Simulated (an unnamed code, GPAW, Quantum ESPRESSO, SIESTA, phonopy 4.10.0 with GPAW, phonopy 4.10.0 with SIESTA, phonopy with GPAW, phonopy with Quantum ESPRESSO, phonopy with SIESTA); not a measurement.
# BiP (F-43m): frozen phonons in the unit cell, part 2 of 3

Wanted: relaxed cell and Γ modes of BiP (F-43m), from more than one program.

Quantum ESPRESSO 7.5; DFT LDA, scalar-relativistic, plane waves, JTH PAW pseudopotentials (first level; the others are named where they enter).

So far, highest optical zone-centre mode (no LO-TO term) (cm⁻¹): step 5 (force constants by phonopy, Quantum ESPRESSO LDA (own cell)) 230.

The structure was built from a prototype and need not be the compound's stable phase.

## 8. Force constants by phonopy, GPAW LDA (own cell)

Level of this step: DFT LDA, scalar-relativistic, plane waves, GPAW PAW setups (phonopy 4.10.0 with GPAW).

File phonons.py:

```python
import numpy as np
import phonopy

ph = phonopy.load('phonopy_disp.yaml', produce_fc=False, is_nac=False)
f = np.load('forces.npy')
ph.forces = f - f.mean(axis=1, keepdims=True)
ph.produce_force_constants()
ph.symmetrize_force_constants()
ph.run_qpoints([[0, 0, 0]])
print('THz', np.round(ph.qpoints.frequencies[0], 3))
ph.set_irreps([0, 0, 0], degeneracy_tolerance=0.05)
ph.show_irreps()
```

Run with:

```sh
$ python phonons.py
```

Log:

```text
THz [-0.    -0.     0.     6.834  6.834  6.834]

-------------------------------
  Irreducible representations
-------------------------------
q-point: [0. 0. 0.]
Point group: -43m
Point group at q-point: -43m

Original rotation matrices:

     1         2         3         4         5         6
 --------  --------  --------  --------  --------  --------
  1  0  0   0  1  0   0  0  1  -1 -1 -1  -1 -1 -1   1  0  0
  0  1  0   0  0  1  -1 -1 -1   1  0  0   0  0  1  -1 -1 -1
  0  0  1  -1 -1 -1   1  0  0   0  1  0   0  1  0   0  0  1

     7         8         9        10        11        12
 --------  --------  --------  --------  --------  --------
  0  1  0   0  0  1  -1 -1 -1   1  0  0   0  1  0   0  0  1
  1  0  0   0  1  0   1  0  0   0  1  0   0  0  1  -1 -1 -1
 -1 -1 -1   1  0  0   0  0  1  -1 -1 -1   1  0  0   0  1  0

    13        14        15        16        17        18
 --------  --------  --------  --------  --------  --------
  1  0  0   0  1  0   0  0  1  -1 -1 -1   0  1  0   0  0  1
 -1 -1 -1   1  0  0   0  1  0   0  0  1  -1 -1 -1   1  0  0
  0  1  0   0  0  1  -1 -1 -1   1  0  0   0  0  1  -1 -1 -1

    19        20        21        22        23        24
 --------  --------  --------  --------  --------  --------
 -1 -1 -1   1  0  0   0  0  1  -1 -1 -1   1  0  0   0  1  0
  0  1  0   0  0  1   1  0  0   0  1  0   0  0  1  -1 -1 -1
  1  0  0   0  1  0   0  1  0   0  0  1  -1 -1 -1   1  0  0

Transformation matrix:

 0.000  0.500  0.500
-0.500 -0.500  0.000
 0.500  0.000  0.500

Rotation matrices after transformation matrix:

     E        S4        C2        S4        C2        sgd
 --------  --------  --------  --------  --------  --------
  1  0  0   0  1  0  -1  0  0   0 -1  0   1  0  0   0  1  0
  0  1  0  -1  0  0   0 -1  0   1  0  0   0 -1  0   1  0  0
  0  0  1   0  0 -1   0  0  1   0  0 -1   0  0 -1   0  0  1

    C2        sgd       C3        sgd       C3        S4
 --------  --------  --------  --------  --------  --------
 -1  0  0   0 -1  0   0  0  1   0  0 -1   0  0  1   0  0 -1
  0  1  0  -1  0  0   1  0  0   0  1  0  -1  0  0   0 -1  0
  0  0 -1   0  0  1   0  1  0  -1  0  0   0 -1  0   1  0  0

    C3        sgd       C3        S4        C3        S4
 --------  --------  --------  --------  --------  --------
  0  0 -1   0  0  1   0  0 -1   0  0  1   0  1  0  -1  0  0
  1  0  0   0  1  0  -1  0  0   0 -1  0   0  0  1   0  0 -1
  0 -1  0   1  0  0   0  1  0  -1  0  0   1  0  0   0  1  0

    C3        sgd       C3        sgd       C3        S4
 --------  --------  --------  --------  --------  --------
  0 -1  0   1  0  0   0 -1  0   1  0  0   0  1  0  -1  0  0
  0  0  1   0  0 -1   0  0 -1   0  0  1   0  0 -1   0  0  1
 -1  0  0   0 -1  0   1  0  0   0  1  0  -1  0  0   0 -1  0

Character table:

  1 (  -0.000): T2
    ( 3,   0.0) ( 1, 180.0) ( 1, 180.0) ( 1, 180.0) ( 1, 180.0) ( 1,   0.0)
    ( 1, 180.0) ( 1,   0.0) ( 0,   0.0) ( 1,   0.0) ( 0,   0.0) ( 1, 180.0)
    ( 0,   0.0) ( 1,   0.0) ( 0,   0.0) ( 1, 180.0) ( 0,   0.0) ( 1, 180.0)
    ( 0,   0.0) ( 1,   0.0) ( 0,   0.0) ( 1,   0.0) ( 0,   0.0) ( 1, 180.0)

  4 (   6.834): T2
    ( 3,   0.0) ( 1, 180.0) ( 1, 180.0) ( 1, 180.0) ( 1, 180.0) ( 1,   0.0)
    ( 1, 180.0) ( 1,   0.0) ( 0,   0.0) ( 1,   0.0) ( 0,   0.0) ( 1, 180.0)
    ( 0,   0.0) ( 1,   0.0) ( 0,   0.0) ( 1, 180.0) ( 0,   0.0) ( 1, 180.0)
    ( 0,   0.0) ( 1,   0.0) ( 0,   0.0) ( 1,   0.0) ( 0,   0.0) ( 1, 180.0)
```

Worked out from the results:

* highest optical zone-centre mode (no LO-TO term): 228.0 cm⁻¹
* lowest optical zone-centre mode: 228.0 cm⁻¹

No LO-TO term; unit eigenvectors of the mass-weighted matrix. The modes at Γ (shares of kinetic energy by element, %):

| mode | frequency (cm⁻¹) | symmetry | Bi % | P % |
| --- | --- | --- | --- | --- |
| 1 | 0.0 | T2 | 87 | 13 |
| 2 | 0.0 | T2 | 87 | 13 |
| 3 | 0.0 | T2 | 87 | 13 |
| 4 | 228.0 | T2 | 13 | 87 |
| 5 | 228.0 | T2 | 13 | 87 |
| 6 | 228.0 | T2 | 13 | 87 |

The highest optical mode goes from 230.1 cm⁻¹ in the first level to 228.0 cm⁻¹, in a cell 0.3 % larger, which alone would push it that way.

## 9. Side by side: Quantum ESPRESSO LDA JTH PAW 40 (own cell) and GPAW LDA 600 (own cell)

Modes are matched by rank at each shared wavevector, so modes of unlike symmetry can be paired where their order differs.

Numbers from this step:

* root-mean-square difference: 2.12 cm⁻¹
* largest difference: 2.12 cm⁻¹

Mode numbers are those of the first run; the acoustic modes at Γ are left out. Frequencies side by side, by row:

| q (reciprocal lattice) | mode | Quantum ESPRESSO LDA JTH PAW 40 (own cell) (cm⁻¹) | GPAW LDA 600 (own cell) (cm⁻¹) |
| --- | --- | --- | --- |
| 0 0 0 | 4 | 230.1 | 228 |
| 0 0 0 | 5 | 230.1 | 228 |
| 0 0 0 | 6 | 230.1 | 228 |

The largest difference on the solved modes is 2.1 cm⁻¹, 0.92 % of the first level's highest frequency.

## 10. The level's own cell, SIESTA LDA DZP

A level has its own equilibrium cell, which is sought here; levels that aren't relaxed below take the first one's cell. Strictly confined atomic orbitals (DZP) keep the basis small; forces then carry an error of the basis and a ripple from the real-space grid.

This step: DFT LDA, numerical atomic orbitals (DZP), PseudoDojo norm-conserving pseudopotentials converted to PSML (SIESTA 5.4.2).

File relax.py:

```python
import os
import numpy as np
from ase.io import read, write
from ase.units import Rydberg
from ase.calculators.siesta import Siesta
from ase.calculators.siesta.parameters import Species
from ase.constraints import FixSymmetry
from ase.optimize import BFGS
from ase.filters import FrechetCellFilter

def calculator(label):
    return Siesta(label='siesta', directory=label, command='mpirun -n 4 siesta < PREFIX.fdf > PREFIX.out', xc='PW92', basis_set='DZP',
                  energy_shift=0.02 * Rydberg, mesh_cutoff=800 * Rydberg, spin='non-polarized', pseudo_path=os.path.abspath('pseudo'), symlink_pseudos=True,
                  species=[Species(symbol=e, basis_set='DZP', pseudopotential=e + '.psml') for e in ['Bi', 'P']],
                  fdf_arguments={'kgrid.MonkhorstPack': ['12 0 0 0.0', '0 12 0 0.0', '0 0 12 0.0'], 'SCF.DM.Tolerance': 1e-6, 'MaxSCFIterations': 200, 'SCF.MustConverge': True,
                                 'ElectronicTemperature': '0.1 eV', 'SCF.Mixer.Weight': 0.2, 'SCF.Mixer.History': 8, 'Diag.ParallelOverK': True,
                                 'Grid.CellSampling': ['0.5 0.5 0.0', '0.5 0.0 0.5', '0.0 0.5 0.5']})

atoms = read('POSCAR')
atoms.set_constraint(FixSymmetry(atoms, symprec=1e-3))
atoms.calc = calculator('relax')
opt = BFGS(FrechetCellFilter(atoms), trajectory='relax.traj')
if not opt.run(fmax=0.002, steps=80):
    raise RuntimeError('relaxation not converged')
print('cell', atoms.cell.cellpar().round(4), 'volume per atom', round(atoms.get_volume() / len(atoms), 4))
```

File POSCAR:

```
Bi P 
 1.0000000000000000
     0.0000000000000000    3.1737410999999995    3.1737411000000004
     3.1737411000000000    0.0000000000000000    3.1737411000000000
     3.1737411000000000    3.1737410999999991    0.0000000000000000
 Bi  P  
   1   1
Direct
  0.0000000000000000  0.0000000000000000  0.0000000000000000
  0.2499999999999999  0.2500000000000001  0.2500000000000000
```

Run with:

```sh
$ python relax.py
```

Log:

```text
[clock times left out]
Step          Energy          fmax
BFGS:    0    -2415.129421        0.336366
BFGS:    1    -2415.133695        0.254498
BFGS:    2    -2415.139309        0.007557
BFGS:    3    -2415.139312        0.000359
cell [ 4.4452  4.4452  4.4452 60.     60.     60.    ] volume per atom 31.0552
```

Relaxation path:

| step | energy less that of the first step (eV) | largest force (eV/Å) | volume (Å³) |
| --- | --- | --- | --- |
| 1 | 0.0000 | 0.0012 | 63.94 |
| 2 | -0.0043 | 0.0010 | 63.48 |
| 3 | -0.0099 | 0.0010 | 62.07 |
| 4 | -0.0099 | 0.0010 | 62.11 |

| conventional cell, symmetrised | before | after | change |
| --- | --- | --- | --- |
| a (Å) | 6.347 | 6.286 | -1.0 % |
| b (Å) | 6.347 | 6.286 | -1.0 % |
| c (Å) | 6.347 | 6.286 | -1.0 % |
| volume (Å³/atom) | 31.97 | 31.06 | -2.9 % |

The relaxed structure:

```cif
data_structure
_symmetry_space_group_name_H-M 'P 1'
_symmetry_Int_Tables_number 1
_cell_length_a 4.4452
_cell_length_b 4.4452
_cell_length_c 4.4452
_cell_angle_alpha 60.000
_cell_angle_beta 60.000
_cell_angle_gamma 60.000
_cell_volume 62.11
loop_
_atom_site_label
_atom_site_type_symbol
_atom_site_fract_x
_atom_site_fract_y
_atom_site_fract_z
_atom_site_occupancy
Bi1 Bi 0.00000 0.00000 0.00000 1
P2 P 0.25000 0.25000 0.25000 1
```

Worked out from the results:

| Item | Value |
| --- | --- |
| volume per atom | 31.06 Å³ |

Its volume is 2.9 % below that of the first level.

## 11. Displaced cells, SIESTA LDA DZP (own cell)

File forces.py:

```python
import os
import numpy as np
from ase.io import read, write
from ase.units import Rydberg
from ase.calculators.siesta import Siesta
from ase.calculators.siesta.parameters import Species
from glob import glob

def calculator(label):
    return Siesta(label='siesta', directory=label, command='mpirun -n 4 siesta < PREFIX.fdf > PREFIX.out', xc='PW92', basis_set='DZP',
                  energy_shift=0.02 * Rydberg, mesh_cutoff=800 * Rydberg, spin='non-polarized', pseudo_path=os.path.abspath('pseudo'), symlink_pseudos=True,
                  species=[Species(symbol=e, basis_set='DZP', pseudopotential=e + '.psml') for e in ['Bi', 'P']],
                  fdf_arguments={'kgrid.MonkhorstPack': ['12 0 0 0.0', '0 12 0 0.0', '0 0 12 0.0'], 'SCF.DM.Tolerance': 1e-6, 'MaxSCFIterations': 200, 'SCF.MustConverge': True,
                                 'ElectronicTemperature': '0.1 eV', 'SCF.Mixer.Weight': 0.2, 'SCF.Mixer.History': 8, 'Diag.ParallelOverK': True,
                                 'Grid.CellSampling': ['0.5 0.5 0.0', '0.5 0.0 0.5', '0.0 0.5 0.5']})

forces = []
for name in sorted(glob('POSCAR-*')):
    atoms = read(name, format='vasp')
    atoms.calc = calculator(name.replace('POSCAR', 'disp'))
    forces.append(atoms.get_forces())
    print(name, 'energy', round(atoms.get_potential_energy(), 6), 'eV  largest force', round(float(abs(forces[-1]).max()), 5), 'eV/A', flush=True)
np.save('forces.npy', np.array(forces))
```

File POSCAR:

```
Bi P 
 1.0000000000000000
     0.0000000000000000    3.1432426000000007    3.1432426000000002
     3.1432426000000002    0.0000000000000000    3.1432425999999998
     3.1432426000000002    3.1432426000000007    0.0000000000000000
 Bi  P  
   1   1
Direct
  0.0000000000000000  0.0000000000000000 -0.0000000000000000
  0.2500000000000000  0.2500000000000000  0.2500000000000000
```

File displace.py:

```python
import phonopy
from phonopy.interface.calculator import read_crystal_structure, write_supercells_with_displacements

cell, info = read_crystal_structure('POSCAR', interface_mode='vasp')
ph = phonopy.Phonopy(cell, supercell_matrix=[1, 1, 1], primitive_matrix='P')
ph.generate_displacements(distance=0.03)
write_supercells_with_displacements('vasp', ph.supercell, ph.supercells_with_displacements)
ph.save('phonopy_disp.yaml')
print(len(ph.supercells_with_displacements), 'displaced supercells of', len(ph.supercell), 'atoms')
```

Run with:

```sh
$ python displace.py
$ python forces.py
```

Log:

```text
POSCAR-001 energy -2415.110707 eV  largest force 0.1307 eV/A
POSCAR-002 energy -2415.110722 eV  largest force 0.1305 eV/A
```

Numbers from this step:

| Property | Result |
| --- | --- |
| net force left over, by displaced cell | 6.40e-4, 4.60e-4 eV/Å |

The largest force component is 0.13 eV/Å.

## 12. Force constants by phonopy, SIESTA LDA DZP (own cell)

phonons.py is that of step 8.

Run with:

```sh
$ python phonons.py
```

Log:

```text
THz [-0.     0.     0.     7.461  7.461  7.461]

-------------------------------
  Irreducible representations
-------------------------------
q-point: [0. 0. 0.]
Point group: -43m
Point group at q-point: -43m

Original rotation matrices:

     1         2         3         4         5         6
 --------  --------  --------  --------  --------  --------
  1  0  0   0  1  0   0  0  1  -1 -1 -1  -1 -1 -1   1  0  0
  0  1  0   0  0  1  -1 -1 -1   1  0  0   0  0  1  -1 -1 -1
  0  0  1  -1 -1 -1   1  0  0   0  1  0   0  1  0   0  0  1

     7         8         9        10        11        12
 --------  --------  --------  --------  --------  --------
[...]
13        14        15        16        17        18
 --------  --------  --------  --------  --------  --------
[...]
19        20        21        22        23        24
[...]
Transformation matrix:

 0.000  0.500  0.500
-0.500 -0.500  0.000
 0.500  0.000  0.500

Rotation matrices after transformation matrix:

     E        S4        C2        S4        C2        sgd
[...]
C2        sgd       C3        sgd       C3        S4
[...]
C3        sgd       C3        S4        C3        S4
 --------  --------  --------  --------  --------  --------
[...]
C3        sgd       C3        sgd       C3        S4
 --------  --------  --------  --------  --------  --------
[...]
0  0  1   0  0 -1   0  0 -1   0  0  1   0  0 -1   0  0  1
 -1  0  0   0 -1  0   1  0  0   0  1  0  -1  0  0   0 -1  0

Character table:

  1 (  -0.000): T2
    ( 3,   0.0) ( 1, 180.0) ( 1, 180.0) ( 1, 180.0) ( 1, 180.0) ( 1,   0.0)
    ( 1, 180.0) ( 1,   0.0) ( 0,   0.0) ( 1,   0.0) ( 0,   0.0) ( 1, 180.0)
    ( 0,   0.0) ( 1,   0.0) ( 0,   0.0) ( 1, 180.0) ( 0,   0.0) ( 1, 180.0)
[...]
4 (   7.461): T2
[...]
( 0,   0.0) ( 1,   0.0) ( 0,   0.0) ( 1, 180.0) ( 0,   0.0) ( 1, 180.0)
    ( 0,   0.0) ( 1,   0.0) ( 0,   0.0) ( 1,   0.0) ( 0,   0.0) ( 1, 180.0)
```

Worked out from the results:

```yaml
highest_optical_zone_centre_mode_no_lo_to_term: 248.9 cm⁻¹
lowest_optical_zone_centre_mode: 248.9 cm⁻¹
```

No LO-TO term; unit eigenvectors of the mass-weighted matrix. Modes at Γ, with each element's share of the kinetic energy:

| mode | frequency (cm⁻¹) | symmetry | Bi % | P % |
| --- | --- | --- | --- | --- |
| 1 | 0.0 | T2 | 87 | 13 |
| 2 | 0.0 | T2 | 87 | 13 |
| 3 | 0.0 | T2 | 87 | 13 |
| 4 | 248.9 | T2 | 13 | 87 |
| 5 | 248.9 | T2 | 13 | 87 |
| 6 | 248.9 | T2 | 13 | 87 |

The highest optical mode goes from 230 cm⁻¹ in the first level to 249 cm⁻¹, in a cell 2.9 % smaller, which alone would push it that way.

## 13. Side by side: Quantum ESPRESSO LDA JTH PAW 40 (own cell) and SIESTA LDA DZP (own cell)

The SIESTA run has an energy shift of 0.02 Ry.

Numbers from this step:

```
root-mean-square difference : 18.8 cm⁻¹
largest difference          : 18.8 cm⁻¹
```

Optical modes, paired by symmetry label. Frequencies side by side, by row:

| q (reciprocal lattice) | mode | Quantum ESPRESSO LDA JTH PAW 40 (own cell) (cm⁻¹) | SIESTA LDA DZP (own cell) (cm⁻¹) |
| --- | --- | --- | --- |
| 0 0 0 | 4 | 230.1 | 248.9 |
| 0 0 0 | 5 | 230.1 | 248.9 |
| 0 0 0 | 6 | 230.1 | 248.9 |

The largest difference on the solved modes is 18.8 cm⁻¹, 8.2 % of the first level's highest frequency, on a mode that goes from 230 to 249 cm⁻¹. With one functional a miss of this size is no scatter between programs: it points to the atomic-orbital basis or the pseudopotentials of the second run.

(Continued in part 3 of 3.)

[Host names and launcher messages were left out of these logs when they were recorded.]

[Logs are printed without paths, hosts, clocks, repeated set-up lines and the standing remarks that a program may print on its own settings, such as how far it seeks lower states.]

[Hosts, paths, dates, database ids (printed as entryN), source tags and the programs' standing remarks are cut or masked in the printed files.]
